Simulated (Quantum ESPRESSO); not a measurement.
**Mo (Im-3m): phonons and their coupling to the electrons**

Aim: phonons of metallic Mo (Im-3m) and how strongly they couple to the electrons.

Calculated with Quantum ESPRESSO 7.5; DFT PBE, scalar-relativistic, plane waves, PseudoDojo norm-conserving pseudopotentials.

## Step 1: The structure

Symmetry: Im-3m, No. 229, cubic system. The conventional cell has a = 3.147 Å, b = 3.147 Å, c = 3.147 Å, α = 90.00°, β = 90.00°, γ = 90.00°. Nearest to Mo lie 8 Mo at 2.73 Å.

## Step 2: A first look

A cheap run with smearing and empty bands tells whether the crystal has a gap, which decides between fixed occupations and smearing later on.

The input, probe.in:

```
&control
   calculation = 'scf'
   prefix = 'x'
   outdir = './tmp'
   pseudo_dir = './pseudo'
   tprnfor = .true.
   tstress = .true.
   verbosity = 'high'
/
&system
   ibrav = 0
   nat = 1
   ntyp = 1
   ecutwfc = 80.0
   occupations = 'smearing'
   smearing = 'gaussian'
   degauss = 0.01
/
&electrons
   conv_thr = 1.0d-07
   mixing_beta = 0.7
   electron_maxstep = 100
/
ATOMIC_SPECIES
 Mo     95.9500  Mo.upf
CELL_PARAMETERS angstrom
    -1.573415000    1.573415000    1.573415000
     1.573415000   -1.573415000    1.573415000
     1.573415000    1.573415000   -1.573415000
ATOMIC_POSITIONS crystal
 Mo     0.000000000   0.000000000   0.000000000
K_POINTS automatic
 8 8 8 0 0 0
```

Command:

```console
$ OMP_NUM_THREADS=1 mpirun -n 4 pw.x -nk 4 -in probe.in > probe.out
```

What it wrote:

```text
[banners, grids, parts of the stress and lines that vanish by symmetry left out]
Program PWSCF v.7.5
     Message from routine setup:
     using ibrav=0 with symmetry is DISCOURAGED, use correct ibrav instead
[...]
kinetic-energy cutoff     =      80.0000  Ry
     charge density cutoff     =     320.0000  Ry
     scf convergence threshold =      1.0E-07
[...]
Exchange-correlation= PBE
                           (   1   4   3   4   0   0   0)
[...]
48 Sym. Ops., with inversion, found
[...]
(     0          1          0      )
                  (     0          0          1      )
[...]
(  0.0000000  1.0000000 -0.0000000 )
                  ( -0.0000000 -0.0000000  1.0000000 )
[...]
(     1          0          0      )
                  (    -1         -1         -1      )
[...]
(  1.0000000 -0.0000000  0.0000000 )
                  ( -0.0000000 -1.0000000 -0.0000000 )
[...]
(    -1          0          0      )
                  (     0          0         -1      )
[...]
( -1.0000000 -0.0000000  0.0000000 )
                  (  0.0000000  1.0000000 -0.0000000 )
[...]
number of k points=    29  Gaussian smearing, width (Ry)=  0.0100
[...]
End of self-consistent calculation
[...]
the Fermi energy is    21.3397 ev
!    total energy              =    -140.55499435 Ry
[...]
convergence has been achieved in   6 iterations
[...]
atom    1 type  1   force =     0.00000000    0.00000000    0.00000000
[...]
Total force =     0.000000     Total SCF correction =     0.000000
[...]
total   stress  (Ry/bohr**3)                   (kbar)     P=       44.73
[...]
XML data file, charge density, pseudopotentials, collected wavefunctions

   JOB DONE.
```

It took 2.3 s on 4 MPI ranks of Arm Neoverse V1, shared host; 8.7 s of CPU time.

This step gave:

```
volume per atom   : 15.58 Å³
pressure          : 4.473 GPa
gap on the k-mesh : 0 eV
```

No gap opens on this mesh, so smearing is kept; the start stands at 4.5 GPa.

## Step 3: Relaxation

The relaxation runs at a cutoff a fifth above that of the response, since stress converges more slowly with the basis than frequencies do. Forces and stress are brought to rest with tight thresholds.

The input, relax.in:

```
&control
   calculation = 'vc-relax'
   prefix = 'x'
   outdir = './tmp'
   pseudo_dir = './pseudo'
   tprnfor = .true.
   tstress = .true.
   forc_conv_thr = 2.0d-05
   etot_conv_thr = 1.0d-07
   nstep = 40
/
&system
   ibrav = 0
   nat = 1
   ntyp = 1
   ecutwfc = 96
   occupations = 'smearing'
   smearing = 'mv'
   degauss = 0.02
/
&electrons
   conv_thr = 1.0d-11
   mixing_beta = 0.7
   electron_maxstep = 100
/
&ions
/
&cell
   press_conv_thr = 0.2
/
ATOMIC_SPECIES
 Mo     95.9500  Mo.upf
CELL_PARAMETERS angstrom
    -1.573415000    1.573415000    1.573415000
     1.573415000   -1.573415000    1.573415000
     1.573415000    1.573415000   -1.573415000
ATOMIC_POSITIONS crystal
 Mo     0.000000000   0.000000000   0.000000000
K_POINTS automatic
 16 16 16 0 0 0
```

Command:

```console
$ OMP_NUM_THREADS=1 mpirun -n 4 pw.x -nk 4 -in relax.in > relax.out
```

What it wrote:

```text
[banners, grids, parts of the stress and lines that vanish by symmetry left out]
[banner, memory and clock lines left out]
Program PWSCF v.7.5

[...]
kinetic-energy cutoff     =      96.0000  Ry
     charge density cutoff     =     384.0000  Ry
     scf convergence threshold =      1.0E-11
[...]
energy convergence thresh.=      1.0E-07
     force convergence thresh. =      2.0E-05
     press convergence thresh. =      2.0E-01
     Exchange-correlation= PBE
                           (   1   4   3   4   0   0   0)
[...]
48 Sym. Ops., with inversion, found
[...]
number of k points=   145  Marzari-Vanderbilt smearing, width (Ry)=  0.0200
[...]
End of self-consistent calculation
[...]
the Fermi energy is    21.4536 ev
!    total energy              =    -140.55674225 Ry
[...]
convergence has been achieved in   8 iterations
[...]
atom    1 type  1   force =     0.00000000    0.00000000    0.00000000
     Total force =     0.000000     Total SCF correction =     0.000000
[...]
total   stress  (Ry/bohr**3)                   (kbar)     P=       37.24
[...]
number of bfgs steps    =   0
[...]
CELL_PARAMETERS (angstrom)
[...]
ATOMIC_POSITIONS (crystal)
Mo               0.0000000000        0.0000000000        0.0000000000
[...]
New effective cutoffs (rho, wfc):  377.02   94.78
[...]
End of self-consistent calculation
[...]
the Fermi energy is    20.9803 ev
!    total energy              =    -140.55690444 Ry
[...]
convergence has been achieved in   7 iterations
[...]
atom    1 type  1   force =     0.00000000    0.00000000    0.00000000
     Total force =     0.000000     Total SCF correction =     0.000000
[...]
total   stress  (Ry/bohr**3)                   (kbar)     P=      -12.67
[...]
number of bfgs steps    =   1
[...]
CELL_PARAMETERS (angstrom)
[...]
ATOMIC_POSITIONS (crystal)
Mo               0.0000000000        0.0000000000        0.0000000000
[...]
New effective cutoffs (rho, wfc):  378.24   95.09
[...]
End of self-consistent calculation
[...]
the Fermi energy is    21.1005 ev
!    total energy              =    -140.55692729 Ry
[...]
convergence has been achieved in   7 iterations
[...]
atom    1 type  1   force =     0.00000000    0.00000000    0.00000000
     Total force =     0.000000     Total SCF correction =     0.000000
[...]
total   stress  (Ry/bohr**3)                   (kbar)     P=       -0.29
[...]
number of bfgs steps    =   2
[...]
small trust_radius: resetting bfgs history
[...]
CELL_PARAMETERS (angstrom)
[...]
ATOMIC_POSITIONS (crystal)
Mo               0.0000000000        0.0000000000        0.0000000000
[...]
New effective cutoffs (rho, wfc):  378.27   95.10
[...]
End of self-consistent calculation
[...]
the Fermi energy is    21.1041 ev
!    total energy              =    -140.55692730 Ry
[...]
convergence has been achieved in   5 iterations
[...]
atom    1 type  1   force =     0.00000000    0.00000000    0.00000000
     Total force =     0.000000     Total SCF correction =     0.000000
[...]
total   stress  (Ry/bohr**3)                   (kbar)     P=        0.09
[...]
bfgs converged in   4 scf cycles and   3 bfgs steps
[...]
End of BFGS Geometry Optimization
     Final enthalpy           =    -140.5569273047 Ry
     File ./tmp/x.bfgs deleted, as requested
[...]
CELL_PARAMETERS (angstrom)
[...]
ATOMIC_POSITIONS (crystal)
Mo               0.0000000000        0.0000000000        0.0000000000
[...]
Final scf calculation at the relaxed structure.
[...]
kinetic-energy cutoff     =      96.0000  Ry
     charge density cutoff     =     384.0000  Ry
     scf convergence threshold =      1.0E-13
[...]
press convergence thresh. =      2.0E-01
     Exchange-correlation= PBE
                           (   1   4   3   4   0   0   0)
[...]
48 Sym. Ops., with inversion, found
[...]
number of k points=   145  Marzari-Vanderbilt smearing, width (Ry)=  0.0200
[...]
c_bands:  1 eigenvalues not converged
[...]
End of self-consistent calculation
[...]
the Fermi energy is    21.1041 ev
!    total energy              =    -140.55692936 Ry
[...]
convergence has been achieved in  10 iterations
[...]
atom    1 type  1   force =     0.00000000    0.00000000    0.00000000
     Total force =     0.000000     Total SCF correction =     0.000000
[...]
total   stress  (Ry/bohr**3)                   (kbar)     P=        0.09
[...]
XML data file, charge density, pseudopotentials, collected wavefunctions
```

The job ended after 52 s (4 MPI ranks).

The steps of the relaxation:

```csv
step,energy less that of the first step (eV),largest force (eV/Å),pressure (GPa),volume (Å³)
1,0.0000,0.0000,3.72,15.58
2,-0.0022,0.0000,-1.27,15.88
3,-0.0025,0.0000,-0.03,15.80
4,-0.0025,0.0000,0.01,15.80
5,-0.0025,0.0000,0.01,15.80
```

```csv
"conventional cell, symmetrised",before,after,change
a (Å),3.147,3.161,+0.5 %
b (Å),3.147,3.161,+0.5 %
c (Å),3.147,3.161,+0.5 %
volume (Å³/atom),15.58,15.80,+1.4 %
```

The relaxed structure:

```
CELL_PARAMETERS angstrom
-1.58075 1.58075 1.58075
1.58075 -1.58075 1.58075
1.58075 1.58075 -1.58075
ATOMIC_POSITIONS crystal
Mo 0.00000 0.00000 0.00000
```

The last row of the table of steps is pw.x's closing run on a basis chosen anew for the final cell, so its energy can jump.

Numbers from this step:

```
volume per atom : 15.80 Å³
pressure        : 0.009 GPa
```

The volume changes by +1.4 % from the cell with which this run began.

## Step 4: Self-consistent run for the response

Perturbation theory inherits every error of the wavefunctions, so the threshold is set near the limit of the arithmetic. Smearing stays on, as the first look found no gap above 0.3 eV.

The input, scf.in:

```
&control
   calculation = 'scf'
   prefix = 'x'
   outdir = './tmp'
   pseudo_dir = './pseudo'
   tprnfor = .true.
   tstress = .true.
/
&system
   ibrav = 0
   nat = 1
   ntyp = 1
   ecutwfc = 80.0
   occupations = 'smearing'
   smearing = 'mv'
   degauss = 0.02
/
&electrons
   conv_thr = 1.0d-12
   mixing_beta = 0.7
   electron_maxstep = 100
/
ATOMIC_SPECIES
 Mo     95.9500  Mo.upf
CELL_PARAMETERS angstrom
    -1.580745315    1.580745315    1.580745315
     1.580745315   -1.580745315    1.580745315
     1.580745315    1.580745315   -1.580745315
ATOMIC_POSITIONS crystal
 Mo     0.000000000   0.000000000   0.000000000
K_POINTS automatic
 16 16 16 0 0 0
```

Command:

```console
$ OMP_NUM_THREADS=1 mpirun -n 4 pw.x -nk 4 -in scf.in > scf.out
```

What it wrote:

```text
[banners, grids, parts of the stress and lines that vanish by symmetry left out]
[banner, memory and clock lines left out]
Program PWSCF v.7.5

[...]
kinetic-energy cutoff     =      80.0000  Ry
     charge density cutoff     =     320.0000  Ry
     scf convergence threshold =      1.0E-12
[...]
Exchange-correlation= PBE
                           (   1   4   3   4   0   0   0)
[...]
48 Sym. Ops., with inversion, found
[...]
number of k points=   145  Marzari-Vanderbilt smearing, width (Ry)=  0.0200
[...]
End of self-consistent calculation
[...]
the Fermi energy is    21.1041 ev
!    total energy              =    -140.55689799 Ry
[...]
convergence has been achieved in   8 iterations
[...]
atom    1 type  1   force =     0.00000000    0.00000000    0.00000000
     Total force =     0.000000     Total SCF correction =     0.000000
[...]
total   stress  (Ry/bohr**3)                   (kbar)     P=       -0.09
[...]
XML data file, charge density, pseudopotentials, collected wavefunctions
```

It took 8.3 s on 4 MPI ranks; 33 s of CPU time.

Read from the output:

```
pressure : -0.009 GPa
```

The cell stands at -0.009 GPa, close enough for phonons.

## Step 5: Levels on a dense mesh

The coupling is a sum over pairs of states at the Fermi level and needs a much denser mesh than the density does.

scf_fit.in, as its differences from scf.in of step 4:

```diff
@@ -16,5 +16,6 @@
    degauss = 0.02
+   la2F = .true.
 /
 &electrons
-   conv_thr = 1.0d-12
+   conv_thr = 1.0d-10
    mixing_beta = 0.7
@@ -31,2 +32,2 @@
 K_POINTS automatic
- 16 16 16 0 0 0
+ 48 48 48 0 0 0
```

Command:

```console
$ OMP_NUM_THREADS=1 mpirun -n 4 pw.x -nk 4 -in scf_fit.in > scf_fit.out
```

What it wrote:

```text
[banners, grids, parts of the stress and lines that vanish by symmetry left out]
[banner, memory and clock lines left out]
Program PWSCF v.7.5

[...]
kinetic-energy cutoff     =      80.0000  Ry
     charge density cutoff     =     320.0000  Ry
     scf convergence threshold =      1.0E-10
[...]
Exchange-correlation= PBE
                           (   1   4   3   4   0   0   0)
[...]
48 Sym. Ops., with inversion, found
[...]
number of k points=  2769  Marzari-Vanderbilt smearing, width (Ry)=  0.0200
[...]
End of self-consistent calculation
[...]
the Fermi energy is    21.1194 ev
!    total energy              =    -140.55665741 Ry
[...]
convergence has been achieved in   8 iterations
[...]
atom    1 type  1   force =     0.00000000    0.00000000    0.00000000
     Total force =     0.000000     Total SCF correction =     0.000000
[...]
total   stress  (Ry/bohr**3)                   (kbar)     P=        1.82
[...]
XML data file, charge density, pseudopotentials, collected wavefunctions
```

It took 2.1 min on 4 MPI ranks; 8.6 min of CPU time.

Numbers from this step:

| Item | Value |
| --- | --- |
| pressure | 0.1820 GPa |

## Step 6: Ground state

The run on the dense mesh left its levels for the electron-phonon sums; ph.x needs the ground state on the coarse mesh, so pw.x runs once more in the same folder.

scf.in is that of step 4.

Command:

```console
$ OMP_NUM_THREADS=1 mpirun -n 4 pw.x -nk 4 -in scf.in > scf.out
```

What it wrote:

```text
[banners, grids, parts of the stress and lines that vanish by symmetry left out]
[banner, memory and clock lines left out]
Program PWSCF v.7.5

[...]
kinetic-energy cutoff     =      80.0000  Ry
     charge density cutoff     =     320.0000  Ry
     scf convergence threshold =      1.0E-12
[...]
Exchange-correlation= PBE
                           (   1   4   3   4   0   0   0)
[...]
48 Sym. Ops., with inversion, found
[...]
number of k points=   145  Marzari-Vanderbilt smearing, width (Ry)=  0.0200
[...]
End of self-consistent calculation
[...]
the Fermi energy is    21.1041 ev
!    total energy              =    -140.55689799 Ry
[...]
convergence has been achieved in   8 iterations
[...]
atom    1 type  1   force =     0.00000000    0.00000000    0.00000000
     Total force =     0.000000     Total SCF correction =     0.000000
[...]
total   stress  (Ry/bohr**3)                   (kbar)     P=       -0.09
[...]
XML data file, charge density, pseudopotentials, collected wavefunctions
```

The job ended after 7.9 s (4 MPI ranks).

Numbers from this step:

| Item | Value |
| --- | --- |
| pressure | -0.009 GPa |

[end of part 1 of 3]

[Host names and launcher messages were left out of these logs when they were recorded.]

[Logs are printed without paths, hosts, clocks, repeated set-up lines and the standing remarks that a program may print on its own settings, such as how far it seeks lower states.]

[Hosts, paths, dates, database ids (printed as entryN), source tags and the programs' standing remarks are cut or masked in the printed files.]
